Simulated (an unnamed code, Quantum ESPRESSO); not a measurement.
# Nb2CS2 MXene, 1 layer: biaxial strain by an ASE script, part 2 of 2

How do the band edges of Nb2CS2 MXene, 1 layer move against the vacuum when the sheet is stretched?

Quantum ESPRESSO 7.5; plane-wave DFT, PBE, GBRV ultrasoft pseudopotentials; geometry by the unnamed code with PAW datasets.

So far: The structure; Relaxation with the unnamed code.

**3. The script**

Under ESM bc1 levels count from the vacuum, or from the mean of the two vacuum levels where the sheet has a dipole, so band edges at unlike strains can be compared.

Level of this step: plane-wave DFT, PBE, GBRV ultrasoft pseudopotentials (Quantum ESPRESSO 7.5).

The input, run.py:

```python
import json
import numpy as np
from ase import Atoms
from ase.calculators.espresso import Espresso, EspressoProfile

profile = EspressoProfile(command='mpirun -n 2 pw.x -nk 2', pseudo_dir='../pseudo')
pseudopotentials = {'C': 'c_pbe_v1.2.uspp.F.UPF', 'Nb': 'nb_pbe_v1.uspp.F.UPF', 'S': 's_pbe_v1.4.uspp.F.UPF'}
system = {'ecutwfc': 40, 'ecutrho': 200, 'occupations': 'smearing', 'smearing': 'fd', 'degauss': 0.002}


def calculator(name, kpts, **extra):
    data = dict(control=dict(tprnfor=True, verbosity='high', disk_io='none'),
                system=system | extra,
                electrons=dict(conv_thr=1e-09, mixing_beta=0.4, mixing_mode='plain',
                               electron_maxstep=100))
    return Espresso(profile=profile, directory=name, pseudopotentials=pseudopotentials, kpts=kpts, input_data=data)


def centre(atoms):
    z = atoms.positions[:, 2]
    atoms.positions[:, 2] -= (z.max() + z.min()) / 2  # ESM wants the slab about z = 0
    return atoms

sheet = Atoms(
    ['S', 'Nb', 'C', 'Nb', 'S'],
    scaled_positions=[
        [0.3333333333, 0.6666666667, 0.3652127756],
        [0.6666666667, 0.3333333333, 0.4431546154],
        [0.0000000000, 0.0000000000, 0.5000000018],
        [0.3333333333, 0.6666666667, 0.5568453862],
        [0.6666666667, 0.3333333333, 0.6347872209]],
    cell=[
        [3.282987050311, 0.000000000000, 0.000000000000],
        [-1.641493525156, 2.843150185865, 0.000000000000],
        [0.000000000000, 0.000000000000, 20.991671837400]],
    pbc=True)

rows = []
for strain in [-0.03, -0.015, 0.0, 0.015, 0.03]:
    atoms = sheet.copy()
    atoms.set_cell(sheet.cell.array * [[1 + strain], [1 + strain], [1]], scale_atoms=True)
    atoms = centre(atoms)
    atoms.calc = calculator(f's{strain:+.3f}', (12, 12, 1), assume_isolated='esm', esm_bc='bc1', nbnd=25)
    energy = atoms.get_potential_energy()
    levels = np.array([atoms.calc.get_eigenvalues(kpt=i) for i in range(len(atoms.calc.get_ibz_k_points()))])
    top, bottom = levels[:, 20].max(), levels[:, 21].min()
    direct = (levels[:, 21] - levels[:, 20]).min()
    rows.append([strain, energy, top, bottom, direct])
    print(f'strain {strain:+.3f}: E = {energy:.5f} eV, valence top {top:.3f}, conduction bottom {bottom:.3f}, '
          f'gap {bottom - top:.3f}, least direct gap {direct:.3f} eV')

x, energy, top, bottom, direct = np.array(rows).T
area = np.linalg.norm(np.cross(*sheet.cell[:2]))
stiffness = np.polyfit(x, energy, 2)[0] / area * 16.0218  # C11 + C12, heights clamped
print(f'valence and conduction edges move by {np.polyfit(x, top, 1)[0]:.2f} and {np.polyfit(x, bottom, 1)[0]:.2f} eV per unit biaxial strain')
print(f'C11 + C12 with clamped heights: {stiffness:.1f} N/m')
json.dump(dict(rows=rows, stiffness=stiffness), open('result.json', 'w'))
```

The run is started by

```
$ OMP_NUM_THREADS=1 python run.py
```

The program printed:

```text
strain -0.030: E = -4025.54560 eV, valence top -4.728, conduction bottom -5.703, gap -0.975, least direct gap 0.130 eV
strain -0.015: E = -4025.68821 eV, valence top -4.775, conduction bottom -5.761, gap -0.986, least direct gap 0.134 eV
strain +0.000: E = -4025.73171 eV, valence top -4.830, conduction bottom -5.820, gap -0.990, least direct gap 0.092 eV
strain +0.015: E = -4025.68567 eV, valence top -4.896, conduction bottom -5.883, gap -0.987, least direct gap 0.000 eV
strain +0.030: E = -4025.55916 eV, valence top -5.016, conduction bottom -5.946, gap -0.930, least direct gap 0.000 eV
valence and conduction edges move by -4.65 and -4.06 eV per unit biaxial strain
C11 + C12 with clamped heights: 342.1 N/m
```

The input that ASE wrote for the first run, and its log:

```
&CONTROL
   verbosity        = 'high'
   tprnfor          = .true.
   disk_io          = 'none'
   pseudo_dir       = '../pseudo'
/
&SYSTEM
   nbnd             = 25
   ecutwfc          = 40
   ecutrho          = 200
   occupations      = 'smearing'
   degauss          = 0.002
   smearing         = 'fd'
   assume_isolated  = 'esm'
   esm_bc           = 'bc1'
   ntyp             = 3
   nat              = 5
   ibrav            = 0
/
&ELECTRONS
   electron_maxstep = 100
   conv_thr         = 1e-09
   mixing_mode      = 'plain'
   mixing_beta      = 0.4
/
&IONS
/
&CELL
/
&FCP
/
&RISM
/
ATOMIC_SPECIES
S 32.06 s_pbe_v1.4.uspp.F.UPF
Nb 92.90637 nb_pbe_v1.uspp.F.UPF
C 12.011 c_pbe_v1.2.uspp.F.UPF

K_POINTS automatic
12 12 1  0 0 0

CELL_PARAMETERS angstrom
3.18449743880167 0.00000000000000 0.00000000000000
-1.59224871940132 2.75785568028905 0.00000000000000
0.00000000000000 0.00000000000000 20.99167183740000

ATOMIC_POSITIONS angstrom
S -0.0000000002 1.8385704536 -2.8294091457  
Nb 1.5922487196 0.9192852267 -1.1932796223  
C 0.0000000000 0.0000000000 0.0000000745  
Nb -0.0000000002 1.8385704536 1.1932797293  
S 1.5922487196 0.9192852267 2.8294091457
```

```text
Program PWSCF v.7.5 starts
[citation notice left out]

     Parallel version (MPI & OpenMP), running on       2 processor cores
     Number of MPI processes:                 2
     Threads/MPI process:                     1

     MPI processes distributed on     1 nodes
[... 1 line left out ...]

Warning: card &CELL ignored
Warning: card &FCP ignored
Warning: card &RISM ignored

     Current dimensions of program PWSCF are:
     Max number of different atomic species (ntypx) = 10
     Max number of k-points (npk) =  40000
     Max angular momentum in pseudopotentials (lmaxx) =  4
     Message from routine setup:
     using ibrav=0 with symmetry is DISCOURAGED, use correct ibrav instead

     K-points division:     npool     =       2
     Subspace diagonalization in iterative solution of the eigenvalue problem:
     a serial algorithm will be used

     G-vector sticks info
     --------------------
     sticks:   dense  smooth     PW     G-vecs:    dense   smooth      PW
     Sum         499     397    121                59501    42387    7289

     Using Slab Decomposition

     bravais-lattice index     =            0
     lattice parameter (alat)  =       6.0178  a.u.
     unit-cell volume          =    1244.1022 (a.u.)^3
     number of atoms/cell      =            5
     number of atomic types    =            3
     number of electrons       =        42.00
     number of Kohn-Sham states=           25
     kinetic-energy cutoff     =      40.0000  Ry
     charge density cutoff     =     200.0000  Ry
     scf convergence threshold =      1.0E-09
     mixing beta               =       0.4000
     number of iterations used =            8  plain     mixing
     Exchange-correlation= SLA  PW   PBE  PBE
                           (   1   4   3   4   0   0   0)

     Effective Screening Medium Method
     =================================
     Boundary Conditions: Vacuum-Slab-Vacuum
     total charge in unit cell        =   0.0000
     grid points for fit at edges     =        4

[... 10 lines left out ...]
     PseudoPot. # 1 for S  read from file:
     ../pseudo/s_pbe_v1.4.uspp.F.UPF
     Pseudo is Ultrasoft + core correction, Zval =  6.0
     Generated by new atomic code, or converted to UPF format
     Using radial grid of  907 points,  6 beta functions with:
                l(1) =   0
                l(2) =   0
                l(3) =   1
                l(4) =   1
                l(5) =   2
                l(6) =   2
     Q(r) pseudized with  8 coefficients,  rinner =    1.300   1.300   1.300
                                                       1.300   1.300

     PseudoPot. # 2 for Nb read from file:
     ../pseudo/nb_pbe_v1.uspp.F.UPF
     Pseudo is Ultrasoft + core correction, Zval = 13.0
     Generated by new atomic code, or converted to UPF format
     Using radial grid of  887 points,  6 beta functions with:
                l(1) =   0
                l(2) =   0
[... 910 lines left out ...]

     negative rho (up, down):  2.741E-03 0.000E+00

     Forces acting on atoms (cartesian axes, Ry/au):

     atom    1 type  1   force =     0.00000000    0.00000000   -0.02639747
     atom    2 type  2   force =     0.00000000    0.00000000    0.00043613
     atom    3 type  3   force =     0.00000000   -0.00000000    0.00000000
     atom    4 type  2   force =     0.00000000    0.00000000   -0.00043613
     atom    5 type  1   force =     0.00000000    0.00000000    0.02639747
     The non-local contrib.  to forces
     atom    1 type  1   force =     0.00000000    0.00000000    0.19409354
     atom    2 type  2   force =     0.00000000   -0.00000000   -0.02017702
     atom    3 type  3   force =     0.00000000   -0.00000000    0.00000000
     atom    4 type  2   force =    -0.00000000   -0.00000000    0.02017702
     atom    5 type  1   force =     0.00000000    0.00000000   -0.19409354
     The ionic contribution  to forces
     atom    1 type  1   force =     0.00000000   -0.00000000  -84.50003235
     atom    2 type  2   force =    -0.00000000    0.00000000  -86.41290724
     atom    3 type  3   force =    -0.00000000    0.00000000    0.00000029
     atom    4 type  2   force =     0.00000000   -0.00000000   86.41290741
     atom    5 type  1   force =    -0.00000000    0.00000000   84.50003189
     The local contribution  to forces
     atom    1 type  1   force =     0.00000000   -0.00000000   84.28924462
     atom    2 type  2   force =    -0.00000002    0.00000001   86.43279406
     atom    3 type  3   force =     0.00000000    0.00000000    0.00000905
     atom    4 type  2   force =     0.00000002   -0.00000001  -86.43273854
     atom    5 type  1   force =    -0.00000000    0.00000000  -84.28921050
     The core correction contribution to forces
     atom    1 type  1   force =    -0.00000000    0.00000000   -0.00969212
     atom    2 type  2   force =     0.00000000   -0.00000000    0.00075580
     atom    3 type  3   force =    -0.00000000   -0.00000000    0.00000000
     atom    4 type  2   force =    -0.00000000    0.00000000   -0.00075562
     atom    5 type  1   force =     0.00000000   -0.00000000    0.00969212
     The Hubbard contrib.    to forces
     atom    1 type  1   force =     0.00000000    0.00000000    0.00000000
     atom    2 type  2   force =     0.00000000    0.00000000    0.00000000
     atom    3 type  3   force =     0.00000000    0.00000000    0.00000000
     atom    4 type  2   force =     0.00000000    0.00000000    0.00000000
     atom    5 type  1   force =     0.00000000    0.00000000    0.00000000
     The SCF correction term to forces
     atom    1 type  1   force =    -0.00000000   -0.00000000    0.00000567
     atom    2 type  2   force =     0.00000000    0.00000000   -0.00000154
     atom    3 type  3   force =     0.00000000    0.00000000    0.00000000
     atom    4 type  2   force =    -0.00000000   -0.00000000    0.00000154
     atom    5 type  1   force =     0.00000000    0.00000000   -0.00000567

     Total force =     0.037337     Total SCF correction =     0.000008
     Message from routine punch:
     Nothing written, as per user request (disk_io='none')

[... 1 line left out ...]

[... 1 line left out ...]

[... 1 line left out ...]

[... 3 lines left out ...]

[... 1 line left out ...]

[... 2 lines left out ...]

[... 1 line left out ...]

[... 1 line left out ...]

=------------------------------------------------------------------------------=
   JOB DONE.
=------------------------------------------------------------------------------=
```

Numbers from this step:

| Property | Result |
| --- | --- |
| biaxial stiffness | 342.1 N/m |

The band edge from the vacuum level by biaxial strain:

| biaxial strain (%) | valence top (eV) | conduction bottom (eV) |
| --- | --- | --- |
| -3.00 | -4.73 | -5.70 |
| -1.50 | -4.77 | -5.76 |
| 0.00 | -4.83 | -5.82 |
| 1.50 | -4.90 | -5.88 |
| 3.00 | -5.02 | -5.95 |

The gap by biaxial strain:

| biaxial strain (%) | on the mesh (eV) | least direct (eV) |
| --- | --- | --- |
| -3.00 | -0.975 | 0.130 |
| -1.50 | -0.986 | 0.134 |
| 0.00 | -0.990 | 0.0922 |
| 1.50 | -0.987 | 0 |
| 3.00 | -0.930 | 0 |

Energy over the lowest against biaxial strain:

| biaxial strain (%) | energy over the lowest (meV) |
| --- | --- |
| -3.00 | 186 |
| -1.50 | 43.5 |
| 0.00 | 0 |
| 1.50 | 46.0 |
| 3.00 | 173 |

**4. Running the series: PBEsol, GBRV ultrasoft**

Level of this step: plane-wave DFT, PBEsol, GBRV ultrasoft pseudopotentials (Quantum ESPRESSO 7.5).

run.py, as its differences from the input of step 3:

```diff
@@ -6,3 +6,3 @@
 profile = EspressoProfile(command='mpirun -n 2 pw.x -nk 2', pseudo_dir='../pseudo')
-pseudopotentials = {'C': 'c_pbe_v1.2.uspp.F.UPF', 'Nb': 'nb_pbe_v1.uspp.F.UPF', 'S': 's_pbe_v1.4.uspp.F.UPF'}
+pseudopotentials = {'C': 'c_pbesol_v1.2.uspp.F.UPF', 'Nb': 'nb_pbesol_v1.uspp.F.UPF', 'S': 's_pbesol_v1.4.uspp.F.UPF'}
 system = {'ecutwfc': 40, 'ecutrho': 200, 'occupations': 'smearing', 'smearing': 'fd', 'degauss': 0.002}
```

The run is started by

```
$ OMP_NUM_THREADS=1 python run.py
```

The program printed:

```text
strain -0.030: E = -4023.22845 eV, valence top -4.780, conduction bottom -5.747, gap -0.967, least direct gap 0.117 eV
strain -0.015: E = -4023.28860 eV, valence top -4.822, conduction bottom -5.802, gap -0.981, least direct gap 0.123 eV
strain +0.000: E = -4023.25260 eV, valence top -4.873, conduction bottom -5.861, gap -0.987, least direct gap 0.099 eV
strain +0.015: E = -4023.13014 eV, valence top -4.936, conduction bottom -5.922, gap -0.987, least direct gap 0.000 eV
strain +0.030: E = -4022.92948 eV, valence top -5.050, conduction bottom -5.983, gap -0.934, least direct gap 0.000 eV
valence and conduction edges move by -4.36 and -3.95 eV per unit biaxial strain
C11 + C12 with clamped heights: 331.4 N/m
```

Read from the output:

* biaxial stiffness: 331.4 N/m

Band edge from the vacuum level against biaxial strain:

| biaxial strain (%) | valence top (eV) | conduction bottom (eV) |
| --- | --- | --- |
| -3.00 | -4.78 | -5.75 |
| -1.50 | -4.82 | -5.80 |
| 0.00 | -4.87 | -5.86 |
| 1.50 | -4.94 | -5.92 |
| 3.00 | -5.05 | -5.98 |

Table of gap by biaxial strain:

| biaxial strain (%) | on the mesh (eV) | least direct (eV) |
| --- | --- | --- |
| -3.00 | -0.967 | 0.117 |
| -1.50 | -0.981 | 0.123 |
| 0.00 | -0.987 | 0.0993 |
| 1.50 | -0.987 | 0 |
| 3.00 | -0.934 | 0 |

Table of energy over the lowest by biaxial strain:

| biaxial strain (%) | energy over the lowest (meV) |
| --- | --- |
| -3.00 | 60.1 |
| -1.50 | 0 |
| 0.00 | 36.0 |
| 1.50 | 158 |
| 3.00 | 359 |

**5. A check by hand**

Under equal strain ε in the plane, E = A (C11 + C12) ε². From the points at ±1.5 %: d²E/dε² = (43.50 + 46.04 − 2 × 0.00) meV / 0.015² = 398 eV, and 398/(2 × 9.334 Å²) × 16.02 = 342 N/m.

**6. Summary of results**

| Item | Value |
| --- | --- |
| C11 + C12, heights clamped, PBE, GBRV ultrasoft | 342 N/m |
| C11 + C12, heights clamped, PBEsol, GBRV ultrasoft | 331 N/m |

**Reading.** The sheet's biaxial stiffness comes to 342 N/m (PBE, GBRV ultrasoft). The bands overlap at every strain: the sheet is a metal, and edges by band count are no gaps. Heights are clamped under strain, which makes a sheet with several atomic planes too stiff. Zero strain is the PBE cell; under PBEsol the energy is lowest near -1.3 %, so its stiffness is taken away from its own minimum. Semilocal gaps are too small. Spin-orbit coupling is left out; depending on the atoms that carry the levels of interest, it can split and shift them by tens to hundreds of meV.

[Logs are printed without paths, hosts, clocks, repeated set-up lines and the standing remarks that a program may print on its own settings, such as how far it seeks lower states.]

[Hosts, paths, dates, database ids (printed as entryN), source tags and the programs' standing remarks are cut or masked in the printed files.]

[Maps of the electrostatic potential energy from the unnamed code leave out the sawtooth potential of an applied field or a dipole correction, so their vacuum need not be flat; planar profiles and work functions include it.]
